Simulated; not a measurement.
## Li on Al(111): change of the work function

How does Li on the fcc site change the work function of Al(111) as the layer fills?

Program: an electronic-structure code. Level of theory: plane-wave DFT, PBE, built-in PAW. Results are calculated unless marked as measured.

This is a report of a sequence of runs, with most program output left out.

### 1. Set-up

The cell holds 4 atoms: 4 Al. Cell: a = 2.864 Å, b = 2.864 Å, c = 25.015 Å, α = 90.0°, β = 90.0°, γ = 60.0°. Vacuum lies along c.

Coordinates:

```cif
data_structure
_symmetry_space_group_name_H-M 'P 1'
_symmetry_Int_Tables_number 1
_cell_length_a 2.8638
_cell_length_b 2.8638
_cell_length_c 25.0148
_cell_angle_alpha 90.000
_cell_angle_beta 90.000
_cell_angle_gamma 60.000
_cell_volume 177.67
loop_
_atom_site_label
_atom_site_type_symbol
_atom_site_fract_x
_atom_site_fract_y
_atom_site_fract_z
_atom_site_occupancy
Al1 Al 0.00000 0.00000 0.35979 1
Al2 Al 0.33333 0.33333 0.45326 1
Al3 Al 0.66667 0.66667 0.54674 1
Al4 Al 0.00000 0.00000 0.64021 1
```

### 2. The clean slab

The bare slab comes first, as the zero from which every change is counted. The two lowest layers are held at bulk places and the upper ones relax. The dipole correction removes the false field that a one-sided slab makes across the periodic vacuum, so each face gets a flat vacuum level of its own.

input.yaml reads:

```yaml
crystal:
  lattice:
    - [2.8637824638, 0.0, 0.0]
    - [1.4318912319, 2.4801083646, 0.0]
    - [0.0, 0.0, 25.0148057707]
  atoms:
    - { symbol: Al, position: [0.0, 0.0, 0.3597869231] }
    - { symbol: Al, position: [0.3333333333, 0.3333333333, 0.4532623077] }
    - { symbol: Al, position: [0.6666666667, 0.6666666667, 0.5467376923] }
    - { symbol: Al, position: [0.0, 0.0, 0.6402130769] }
kpoints:
  mp_grid: { grid: [12, 12, 1] }
hamiltonian:
  xc: pbe
scf:
  occupations: { method: fermi_dirac, width: 0.1 }
  convergence: { dr2_threshold: 1.0e-08 }
efield:
  axis: 3
  dipole_correction: true
  ramp_position: 0.97
  ramp_width: 0.06
relax:
  f_tol: 0.02
  max_steps: 60
  constraints: [{ sites: [0, 1] }]
output:
  write_potential: true
  write_density: true
  volumetric_format: npy
```

Started as:

```
> dft run input.yaml --threads 2 --pin off --max-ram 3072MiB --backend cpu --events-out ev --progress --plain --runs-dir out
```

Run time: 11 s. Hardware: 2 threads of Arm Neoverse N1, shared host; peak memory 0.33 GiB.

Relaxation path:

```
step  energy less that of the first step (eV)  largest force component (eV/Å)
   1                                   0.0000                          0.1320
   2                                  -0.0031                          0.0570
   3                                  -0.0034                          0.0024
```

Forces are held to the 6 operations that the run works with; a distortion that breaks them can't arise in this run.

The atoms that moved most (Å):

| atom | dx | dy | dz | length |
| --- | --- | --- | --- | --- |
| Al4 | 0.000 | 0.000 | -0.057 | 0.057 |
| Al3 | 0.000 | 0.000 | -0.053 | 0.053 |

Final coordinates:

```cif
data_structure
_symmetry_space_group_name_H-M 'P 1'
_symmetry_Int_Tables_number 1
_cell_length_a 2.8638
_cell_length_b 2.8638
_cell_length_c 25.0148
_cell_angle_alpha 90.000
_cell_angle_beta 90.000
_cell_angle_gamma 60.000
_cell_volume 177.67
loop_
_atom_site_label
_atom_site_type_symbol
_atom_site_fract_x
_atom_site_fract_y
_atom_site_fract_z
_atom_site_occupancy
Al1 Al 0.00000 0.00000 0.35979 1
Al2 Al 0.33333 0.33333 0.45326 1
Al3 Al 0.66667 0.66667 0.54464 1
Al4 Al 0.00000 0.00000 0.63792 1
```

This step gave:

| Quantity | Value |
| --- | --- |
| energy at zero smearing | -2149.2508 eV |
| work function, upper face | 4.021 eV |
| dipole along the normal | -7.20e-5 e·Å |

Running mean over 2.338 Å of the planar mean; the ramp of the sawtooth is left out. Electron's electrostatic potential energy less the Fermi level against z:

| z (Å) | electron's electrostatic potential energy less the Fermi level (eV) |
| --- | --- |
| 3.5 | 4.02 |
| 4.0 | 4.02 |
| 4.5 | 4.02 |
| 5.0 | 4.01 |
| 5.5 | 3.99 |
| 6.0 | 3.92 |
| 6.5 | 3.69 |
| 7.0 | 2.91 |
| 7.5 | 0.996 |
| 8.0 | -1.37 |
| 8.5 | -3.48 |
| 9.0 | -4.40 |
| 9.5 | -4.56 |
| 10.0 | -4.58 |
| 10.5 | -4.60 |
| 11.0 | -4.61 |
| 11.5 | -4.65 |
| 12.0 | -4.78 |
| 12.5 | -4.81 |
| 13.0 | -4.77 |
| 13.5 | -4.65 |
| 14.0 | -4.62 |
| 14.5 | -4.62 |
| 15.0 | -4.59 |
| 15.5 | -4.56 |
| 16.0 | -4.37 |
| 16.5 | -3.33 |
| 17.0 | -1.17 |
| 17.5 | 1.19 |
| 18.0 | 3.02 |
| 18.5 | 3.72 |
| 19.0 | 3.93 |
| 19.5 | 3.99 |
| 20.0 | 4.01 |
| 20.5 | 4.02 |
| 21.0 | 4.02 |
| 21.5 | 4.02 |

The relaxation took 3 steps and lowered the energy by 0.0034 eV; the largest force on the free atoms ends at 0.0024 eV/Å.

The work function of the upper face is 4.02 eV.

### 3. The covered slab, k-mesh 6×6×1, coverage 0.25 ML

System of this step: Li/Al(111). The cell holds 17 atoms: 16 Al and 1 Li. Cell: a = 5.728 Å, b = 5.728 Å, c = 26.918 Å, α = 90.0°, β = 90.0°, γ = 60.0°. Vacuum lies along c.

The clean slab as it ended is repeated in the plane and the adsorbate is set on one face; the cell's size fixes the coverage, and the k-mesh shrinks with it to keep the sampling density about even. Adsorbate and upper layers relax, since the dipole depends on the height.

input.yaml reads:

```yaml
crystal:
  lattice:
    - [5.7275649276, 0.0, 0.0]
    - [2.8637824638, 4.9602167292, 0.0]
    - [0.0, 0.0, 26.9181080767]
  atoms:
    - { symbol: Al, position: [0.0, 0.0, 0.3343474205] }
    - { symbol: Al, position: [0.1666666667, 0.1666666667, 0.4212134284] }
    - { symbol: Al, position: [0.3333333333, 0.3333333333, 0.506126198] }
    - { symbol: Al, position: [0.0, 0.0, 0.5928170056] }
    - { symbol: Al, position: [0.0, 0.5, 0.3343474205] }
    - { symbol: Al, position: [0.1666666667, 0.6666666667, 0.4212134284] }
    - { symbol: Al, position: [0.3333333333, 0.8333333333, 0.506126198] }
    - { symbol: Al, position: [0.0, 0.5, 0.5928170056] }
    - { symbol: Al, position: [0.5, 0.0, 0.3343474205] }
    - { symbol: Al, position: [0.6666666667, 0.1666666667, 0.4212134284] }
    - { symbol: Al, position: [0.8333333333, 0.3333333333, 0.506126198] }
    - { symbol: Al, position: [0.5, 0.0, 0.5928170056] }
    - { symbol: Al, position: [0.5, 0.5, 0.3343474205] }
    - { symbol: Al, position: [0.6666666667, 0.6666666667, 0.4212134284] }
    - { symbol: Al, position: [0.8333333333, 0.8333333333, 0.506126198] }
    - { symbol: Al, position: [0.5, 0.5, 0.5928170056] }
    - { symbol: Li, position: [0.1666666667, 0.1666666667, 0.6656525795] }
kpoints:
  mp_grid: { grid: [6, 6, 1] }
hamiltonian:
  xc: pbe
scf:
  occupations: { method: fermi_dirac, width: 0.1 }
  convergence: { dr2_threshold: 1.0e-08 }
efield:
  axis: 3
  dipole_correction: true
  ramp_position: 0.97
  ramp_width: 0.06
relax:
  f_tol: 0.02
  max_steps: 60
  constraints: [{ sites: [0, 1, 4, 5, 8, 9, 12, 13] }]
output:
  dos: { projected: true, e_range: [-8, 4] }
  write_potential: true
  write_density: true
  volumetric_format: npy
  elf: true
```

Elapsed: 4.3 min, on 2 threads; peak memory 0.87 GiB; 2.2 min of CPU time.

Step by step:

```csv
step,energy less that of the first step (eV),largest force component (eV/Å)
1,0.0000,0.7340
2,-0.0880,0.0718
3,-0.0905,0.0132
```

The run keeps the 6 symmetry operations that it works with, so distortions that break them were not tested.

The atoms that moved most (Å):

```
atom      dx      dy      dz  length
Li17   0.000   0.000   0.199   0.199
Al16   0.000   0.000   0.109   0.109
 Al4  -0.018  -0.010  -0.008   0.022
Al12   0.018  -0.010  -0.008   0.022
 Al8   0.000   0.021  -0.008   0.022
 Al3   0.007   0.004   0.019   0.021
 Al7   0.000  -0.008   0.019   0.021
Al11  -0.007   0.004   0.019   0.021
```

The relaxed structure:

```xyz
17
Lattice="5.7276 0.0000 0.0000 2.8638 4.9602 0.0000 0.0000 0.0000 26.9181" Properties=species:S:1:pos:R:3
Al    0.0000    0.0000    9.0000
Al    1.4319    0.8267   11.3383
Al    2.8711    1.6577   13.6434
Al   -0.0178   -0.0103   15.9490
Al    1.4319    2.4801    9.0000
Al    2.8638    3.3068   11.3383
Al    4.2957    4.1250   13.6434
Al    1.4319    2.5007   15.9490
Al    2.8638    0.0000    9.0000
Al    4.2957    0.8267   11.3383
Al    5.7202    1.6577   13.6434
Al    2.8816   -0.0103   15.9490
Al    4.2957    2.4801    9.0000
Al    5.7276    3.3068   11.3383
Al    7.1595    4.1335   13.6219
Al    4.2957    2.4801   16.0664
Li    1.4319    0.8267   18.1176
```

This step gave:

```
energy at zero smearing        : -8801.7431 eV
work function, upper face      : 2.206 eV
work function, lower face      : 4.072 eV
dipole along the normal        : 0.2928 e·Å
step between the vacuum levels : -1.865 eV
```

Running mean over 2.338 Å of the planar mean; the ramp of the sawtooth is left out. Table of electron's electrostatic potential energy less the Fermi level by z:

```
z (Å)  electron's electrostatic potential energy less the Fermi level (eV)
    4                                                                 4.07
    5                                                                 4.06
    6                                                                 3.98
    7                                                                 2.96
    8                                                                -1.34
    9                                                                -4.39
   10                                                                -4.56
   11                                                                -4.59
   12                                                                -4.71
   13                                                                -4.71
   14                                                                -4.59
   15                                                                -4.55
   16                                                                -4.38
   17                                                                -2.00
   18                                                                 1.09
   19                                                                 1.56
   20                                                                 2.05
   21                                                                 2.17
   22                                                                 2.20
   23                                                                 2.21
```

The density of states has structure finer than the step of the table below, so its rows give means over 0.5 eV, whole bins alone (the curve runs from -8 to 1.98 eV). Peaks (eV: height): -4.69: 17.5, -2.89: 14.9, -1.53: 15.0, -0.36: 11.6, 0.57: 11.3, 1.35: 13.5, 1.65: 18.7.

Density of states against energy, zero at the Fermi level; means over each step:

energy (eV), density of states (states/eV a cell) and a bar from the least value:
```
     -7.5        4.7 ########
     -7.0        2.9 
     -6.5        4.6 #######
     -6.0        4.4 ######
     -5.5        3.5 ##
     -5.0        6.3 ###############
     -4.5        4.5 #######
     -4.0        5.0 #########
     -3.5        5.9 #############
     -3.0        6.2 ##############
     -2.5        7.3 ###################
     -2.0        4.8 ########
     -1.5        6.6 ################
     -1.0        6.1 ##############
     -0.5        8.4 ########################
      0.0        7.4 ####################
      0.5        8.3 #######################
      1.0        7.8 #####################
      1.5        9.8 ##############################
```

Projected DOS per atom over height of the atomic layer and energy from the Fermi level. Layers: Al4 Al4 Al4 Al4 Li from below.

Ten even steps from '0' (0.01 states/eV) to '9' (1.01 states/eV), each cell a mean:
```
43348
44449
43356
53452
43341
53462
33340
33340
32230
43340
34430
32230
44440
11110
33330
32240
22220
22220
23320
11110
12210
22220
```
Columns: height of the atomic layer (Å) from 9 to 18.1; rows upwards: energy from the Fermi level (eV) from -7.96 to 1.95.

Electrostatic potential energy in the ca plane at fractional y = 0.167, with atoms of Al and Li within 0.2 Å of it. With pseudopotentials it is smooth inside the atoms' cores, unlike the true potential.

Ten even steps from '0' (-17 eV) to '9' (4 eV), each cell a mean:
```
13688777887521477632368988888999999999999999
13688777887521477632368999999999999999999999
45786322578654678754579999999999999999999999
77873011158877889887889999999999999999999999
88861154048888899988899999999999999999999999
88872032048888899988899999999999999999999999
66775100268766788866689999999999999999999999
24687655787533578643478999999999999999999999
13688877887411367631368999999999999999999999
24787645787533578643478887788999999999999999
67775100268766788876788742467899999999999999
88872032048888899988888500047889999999999999
88861154048888899988998400037889999999999999
77873010158877889887888610157899999999999999
45786312578654688755678876678899999999999999
```
Columns run along c (16.0 Å, from fractional 0.34 to 0.93 of the cell; values clipped at the 3rd and 97th percentile), rows up along a (5.7 Å). Atoms in or near the plane, at fractional coordinates: Al at (0.42, 0.17), Al at (0.42, 0.67), Li at (0.67, 0.17).

ELF in the ca plane at fractional y = 0.167, with atoms of Al and Li within 0.2 Å of it. It is the smooth field of the valence electrons, not physical close to the nuclei.

Ten even steps from '0' (0.00 × 1e-1) to '9' (9.87 × 1e-1), each cell a mean:
```
55445565545545666555677642111110000000000000
55545565545545666555676543221100000000000000
65555545555555554556765432211000000000000000
65555201366665433356665321110000000000000000
55565011266555322346654321000000000000000000
55555110266555432346664321100000000000000000
65555423565665544456665432111000000000000000
65555555555555665555666543221100000000000000
55444565544545666655676643221110000000000000
65555555555555665555676520000100000000000000
65555423565665544456665202100000000000000000
55565110266554332345664059810000000000000000
55565021266554322245663069920000000000000000
65555201366555433345665126500000000000000000
65555545555555554556676300000000000000000000
```
Columns run along c (16.0 Å, from fractional 0.34 to 0.93 of the cell), rows up along a (5.7 Å). Atoms in or near the plane, at fractional coordinates: Al at (0.42, 0.17), Al at (0.42, 0.67), Li at (0.67, 0.17).

Valence density in the ca plane at fractional y = 0.167, with atoms of Al and Li within 0.2 Å of it. It is the smooth field of the valence electrons, not physical close to the nuclei.

Values in e/Å³, 8 rows by 16 columns, each cell a mean:
```
0.2 0.2 0.2 0.2 0.2 0.2 0.2 0.2 0.1 0.0 0.0 0.0 0.0 0.0 0.0 0.0
0.2 0.2 0.2 0.2 0.2 0.2 0.2 0.2 0.1 0.0 0.0 0.0 0.0 0.0 0.0 0.0
0.2 0.2 0.1 0.2 0.2 0.1 0.1 0.2 0.1 0.0 0.0 0.0 0.0 0.0 0.0 0.0
0.2 0.2 0.2 0.2 0.2 0.2 0.2 0.2 0.1 0.0 0.0 0.0 0.0 0.0 0.0 0.0
0.2 0.2 0.2 0.2 0.2 0.2 0.2 0.2 0.1 0.0 0.0 0.0 0.0 0.0 0.0 0.0
0.2 0.2 0.2 0.2 0.2 0.2 0.2 0.2 0.1 0.3 0.0 0.0 0.0 0.0 0.0 0.0
0.2 0.2 0.1 0.2 0.2 0.1 0.1 0.2 0.5 3.5 0.0 0.0 0.0 0.0 0.0 0.0
0.2 0.2 0.2 0.2 0.2 0.2 0.2 0.2 0.1 0.4 0.0 0.0 0.0 0.0 0.0 0.0
```
Columns run along c (16.0 Å, from fractional 0.34 to 0.93 of the cell), rows up along a (5.7 Å). Atoms in or near the plane, at fractional coordinates: Al at (0.42, 0.17), Al at (0.42, 0.67), Li at (0.67, 0.17).

The relaxation took 3 steps and lowered the energy by 0.091 eV; the largest force on the free atoms ends at 0.013 eV/Å.

By hand: a sheet of dipoles makes a step −p/(ε₀A) in the electron's potential. With e/ε₀ = 180.95 V·Å, p = 0.2928 e·Å and A = 28.41 Å², that is −180.95 × (0.2928) / 28.41 = -1.865 eV, and the two vacuum levels of the run differ by -1.865 eV.

The covered face has 2.21 eV, -1.81 eV against the clean one; the bare back face has moved by +0.05 eV, a measure of how thin the slab is.

### 4. Adsorbate added, k-mesh 12×12×1, coverage 1 ML

System of this step: Li/Al(111). The cell holds 5 atoms: 4 Al and 1 Li. Cell: a = 2.864 Å, b = 2.864 Å, c = 26.918 Å, α = 90.0°, β = 90.0°, γ = 60.0°. Vacuum lies along c.

Another coverage, to see how the dipoles act on each other as their distance changes.

input.yaml, the sections that differ from step 3:

```yaml
crystal:
  lattice:
    - [2.8637824638, 0.0, 0.0]
    - [1.4318912319, 2.4801083646, 0.0]
    - [0.0, 0.0, 26.9181080767]
  atoms:
    - { symbol: Al, position: [0.0, 0.0, 0.3343474205] }
    - { symbol: Al, position: [0.3333333333, 0.3333333333, 0.4212134284] }
    - { symbol: Al, position: [0.6666666667, 0.6666666667, 0.506126198] }
    - { symbol: Al, position: [0.0, 0.0, 0.5928170056] }
    - { symbol: Li, position: [0.3333333333, 0.3333333333, 0.6656525795] }
kpoints:
  mp_grid: { grid: [12, 12, 1] }
relax:
  f_tol: 0.02
  max_steps: 60
  constraints: [{ sites: [0, 1] }]
output:
  write_potential: true
  write_density: true
  volumetric_format: npy
# hamiltonian, scf, efield: as in step 3
```

It took 1.8 min on 2 threads; peak memory 0.37 GiB.

Step by step:

```
step  energy less that of the first step (eV)  largest force component (eV/Å)
   1                                   0.0000                          0.6935
   2                                  -0.0795                          0.0830
   3                                  -0.0817                          0.0188
```

Forces are held to the 6 operations that the run works with; a distortion that breaks them can't arise in this run.

The atoms that moved most (Å):

```csv
atom,dx,dy,dz,length
Li5,0.000,0.000,0.249,0.249
Al4,0.000,0.000,-0.029,0.029
Al3,0.000,0.000,-0.012,0.012
```

The relaxed structure:

```xyz
5
Lattice="2.8638 0.0000 0.0000 1.4319 2.4801 0.0000 0.0000 0.0000 26.9181" Properties=species:S:1:pos:R:3
Al    0.0000    0.0000    9.0000
Al    1.4319    0.8267   11.3383
Al    2.8638    1.6534   13.6115
Al    0.0000    0.0000   15.9287
Li    1.4319    0.8267   18.1673
```

Numbers from this step:

```yaml
energy_at_zero_smearing: -2354.1090 eV
work_function_upper_face: 3.652 eV
work_function_lower_face: 4.032 eV
dipole_along_the_normal: 0.01490 e·Å
step_between_the_vacuum_levels: -0.3797 eV
```

[end of part 1 of 2]

[Logs are printed without paths, hosts, clocks, repeated set-up lines and the standing remarks that a program may print on its own settings, such as how far it seeks lower states.]

[Hosts, paths, dates, database ids (printed as entryN), source tags and the programs' standing remarks are cut or masked in the printed files.]

[Maps of the electrostatic potential energy from the program leave out the sawtooth potential of an applied field or a dipole correction, so their vacuum need not be flat; planar profiles and work functions include it.]

[The density of states shown here was stored with 400 of the rows of the run's finer table, so its peaks can read low, often by over a quarter, or be missed, and its means over a window can be off by a tenth or more.]
